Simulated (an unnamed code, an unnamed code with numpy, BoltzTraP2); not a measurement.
# Band extrema and thermoelectric coefficients of CdGeS2 (invented, CuAu-ordered zincblende type), part 3 of 3

Wanted: the gap, valleys, effective masses and constant-relaxation-time transport of CdGeS2 (invented, CuAu-ordered zincblende type).

unnamed code; DFT PBEsol, scalar-relativistic, plane waves, PAW.

So far, gap on the ground-state mesh (eV): step 3 (rough relaxation) 0.0918; step 4 (relaxation) 0.179; step 5 (tighter thresholds) 0.175; step 9 (effective masses) 0.175. Also hole density-of-states mass at 300 K (m_e): step 10 (Boltzmann transport at constant relaxation time) 0.747.

## Step 11: BoltzTraP2

BoltzTraP2 reads the same dense bands, as an independent check.

This step: DFT PBEsol, scalar-relativistic, plane waves, PAW; rigid bands, constant relaxation time (BoltzTraP2 26.3.1).

Command:

```bash
$ btp2 -vv -n 2 interpolate -m 5 -e -0.1 -E 0.1 boltztrap.boltztrap
$ btp2 -vv -n 2 integrate interpolation.bt2 250:800:250
```

Run time: 4.1 s. Hardware: 2 threads of Intel Xeon Platinum 8488C (Sapphire Rapids), shared host; peak memory 0.72 GiB.

Resolved: 1.6 or more steps of the interpolation mesh to the thermal or Fermi wavevector, and some 400 points in the thermal shell; interpolated between the rows of .condtens and .halltens to the stated doping; y agrees with x. Transport, by row:

```
T (K)  doping (cm^-3, + holes)  mu - E_VBM (eV)  S x (uV/K)  S z (uV/K)  sigma/tau x (1/(Ω m s))  sigma/tau z (1/(Ω m s))  kappa_e/tau x (W/(m K s))  kappa_e/tau z (W/(m K s))  R_H xyz, B along z (cm³/C)  resolved by the mesh
  250                 -1.00e21           0.5663       -14.6      -105.9                  6.33e19                  2.34e18                    3.79e14                    2.25e13                    -0.00609                    no
  250                 -3.00e20           0.3435       -51.5         -13                  2.05e19                  1.00e18                    1.05e14                    5.96e12                     -0.0203                    no
  250                 -1.00e20           0.2656      -115.4       -46.6                  6.58e18                  8.10e17                    3.77e13                    3.24e12                     -0.0638                    no
  250                 -3.00e19           0.2153      -182.5      -120.9                  2.03e18                  3.82e17                    1.17e13                    1.48e12                      -0.203                    no
  250                 -1.00e19           0.1817      -257.5      -200.5                  6.82e17                  1.53e17                    3.97e12                    5.83e11                      -0.602                    no
  250                 -1.00e18           0.1275      -427.3      -282.9                  7.12e16                  1.90e16                    7.59e11                    5.34e11                       -5.64                    no
  250                  1.00e18           0.0518       359.5       406.1                  3.50e16                  5.50e16                    8.77e11                    4.22e11                        4.54                    no
  250                  1.00e19          -0.0026       247.6       230.3                  3.23e17                  5.12e17                    1.58e12                    2.43e12                       0.621                    no
  250                  3.00e19          -0.0375       161.7       151.6                  9.88e17                  1.46e18                    4.76e12                    7.21e12                       0.201                    no
  250                  1.00e20          -0.0981        81.4        75.6                  3.23e18                  4.46e18                    1.69e13                    2.41e13                      0.0592                    no
  250                  3.00e20           -0.202        39.8        37.5                  8.40e18                  1.11e19                    5.34e13                    6.81e13                      0.0209                    no
  250                  1.00e21          -0.3782        46.8        16.3                  2.54e19                  2.13e19                    1.61e14                    1.52e14                     0.00426                   yes
  500                 -1.00e21           0.5594       -41.2      -177.2                  6.21e19                  3.96e18                    7.42e14                    7.08e13                    -0.00608                   yes
  500                 -3.00e20           0.3381      -101.1       -45.7                  1.98e19                  9.73e17                    1.95e14                    1.36e13                     -0.0208                    no
  500                 -1.00e20           0.2441      -180.8       -92.2                  6.65e18                  5.97e17                    6.38e13                    6.38e12                     -0.0625                    no
  500                 -3.00e19           0.1754      -264.5      -112.3                  2.06e18                  2.72e17                    2.64e13                    8.69e12                      -0.199                   yes
  500                 -1.00e19           0.1292      -294.7        53.7                  8.47e17                  1.86e17                    2.60e13                    1.34e13                      -0.442                   yes
  500                 -1.00e18           0.0921      -196.4       243.9                  4.79e17                  2.34e17                    3.65e13                    1.19e13                      -0.523                    no
  500                  1.00e18           0.0816      -132.7       271.4                  4.40e17                  2.73e17                    3.89e13                    1.09e13                       -0.43                    no
  500                  1.00e19           0.0431       118.4         282                  4.89e17                  5.51e17                    3.48e13                    8.90e12                      0.0836                   yes
  500                  3.00e19          -0.0053       205.5       223.1                  9.99e17                  1.36e18                    2.27e13                    1.35e13                       0.167                   yes
  500                  1.00e20          -0.0815       146.7       137.7                  3.06e18                  4.15e18                    3.53e13                    3.94e13                      0.0595                   yes
  500                  3.00e20          -0.1899        93.2        74.8                  8.38e18                  1.06e19                    1.08e14                    1.10e14                      0.0197                   yes
  500                  1.00e21          -0.3489          94        41.8                  2.37e19                  2.11e19                    3.58e14                    2.59e14                     0.00461                   yes
  750                 -1.00e21           0.5485       -64.3      -219.6                  6.09e19                  5.93e18                    1.05e15                    1.46e14                    -0.00609                   yes
  750                 -3.00e20           0.3254      -134.7      -131.1                  1.96e19                  1.06e18                    2.83e14                    4.84e13                     -0.0207                   yes
  750                 -1.00e20           0.2145      -211.3       -57.5                  6.83e18                  5.95e17                    1.21e14                    4.05e13                     -0.0592                   yes
  750                 -3.00e19           0.1372      -237.2       137.2                  2.78e18                  5.45e17                    1.23e14                    4.66e13                      -0.129                   yes
  750                 -1.00e19           0.1032      -194.8       215.9                  1.98e18                  6.78e17                    1.49e14                    4.16e13                      -0.147                    no
  750                 -1.00e18           0.0858      -149.2       237.4                  1.74e18                  8.01e17                    1.63e14                    3.83e13                      -0.135                    no
  750                  1.00e18           0.0819      -137.3       240.6                  1.71e18                  8.33e17                    1.66e14                    3.76e13                       -0.13                    no
  750                  1.00e19           0.0641       -73.6       247.9                  1.60e18                  1.01e18                    1.74e14                    3.50e13                     -0.0941                    no
  750                  3.00e19           0.0296        54.4       239.2                  1.66e18                  1.52e18                    1.67e14                    3.37e13                    -0.00887                   yes
  750                  1.00e20          -0.0508       174.1       180.5                  3.09e18                  3.74e18                    1.22e14                    5.42e13                      0.0451                   yes
  750                  3.00e20          -0.1626       150.7       112.6                  8.06e18                  9.28e18                    1.90e14                    1.35e14                      0.0185                   yes
  750                  1.00e21          -0.3173       131.5        66.6                  2.33e19                  1.94e19                    4.94e14                    3.21e14                     0.00453                   yes
```

## Step 12: Results

| Item | Value |
| --- | --- |
| gap | 0.175 eV, indirect |
| valence-band maximum | A |
| conduction-band minimum | Z |
| electron masses (mₑ) | 0.435, 0.435, 1.18 |
| hole masses (mₑ) | 0.543, 0.848, 0.848 |
| Seebeck coefficient at 300 K, n-type 1e19 cm⁻³ (x, y, z) | -288, -288, -214 µV/K |
| Seebeck coefficient at 300 K, p-type 1e19 cm⁻³ (x, y, z) | 257, 257, 257 µV/K |

What this shows: CdGeS2 (invented, CuAu-ordered zincblende type) has an indirect gap of 0.18 eV at this level, from A to Z, with conductivity masses of 0.55 mₑ (from the curvature) for electrons and 0.71 mₑ for holes. The conduction valley is anisotropic: its heaviest mass is 2.7 times its lightest. A second conduction valley lies only 0.069 eV higher, within a few kT at 300 K, so it holds a share of the electrons that grows with its mass, and the mass of the lowest valley alone does not describe them. At 1e20 cm⁻³ and 300 K the power factor over τ is larger for electrons, by a factor of 2.5; equal relaxation times are assumed, which favours heavy bands. At low doping and high temperature, carriers excited across this gap cut the Seebeck coefficient and raise the Lorenz number. Semilocal functionals usually give gaps that are too small, and light masses that are too light along with them. Spin–orbit coupling is left out, which can shift and split bands of the heavier elements. The structure was built on a prototype and is not known to exist; its stability against other structures was not tested.

[Launcher and loader lines and one remark on files are left out of these logs.]

[Logs are printed without paths, hosts, clocks, repeated set-up lines and the standing remarks that a program may print on its own settings, such as how far it seeks lower states.]

[Hosts, paths, dates, database ids (printed as entryN), source tags and the programs' standing remarks are cut or masked in the printed files.]
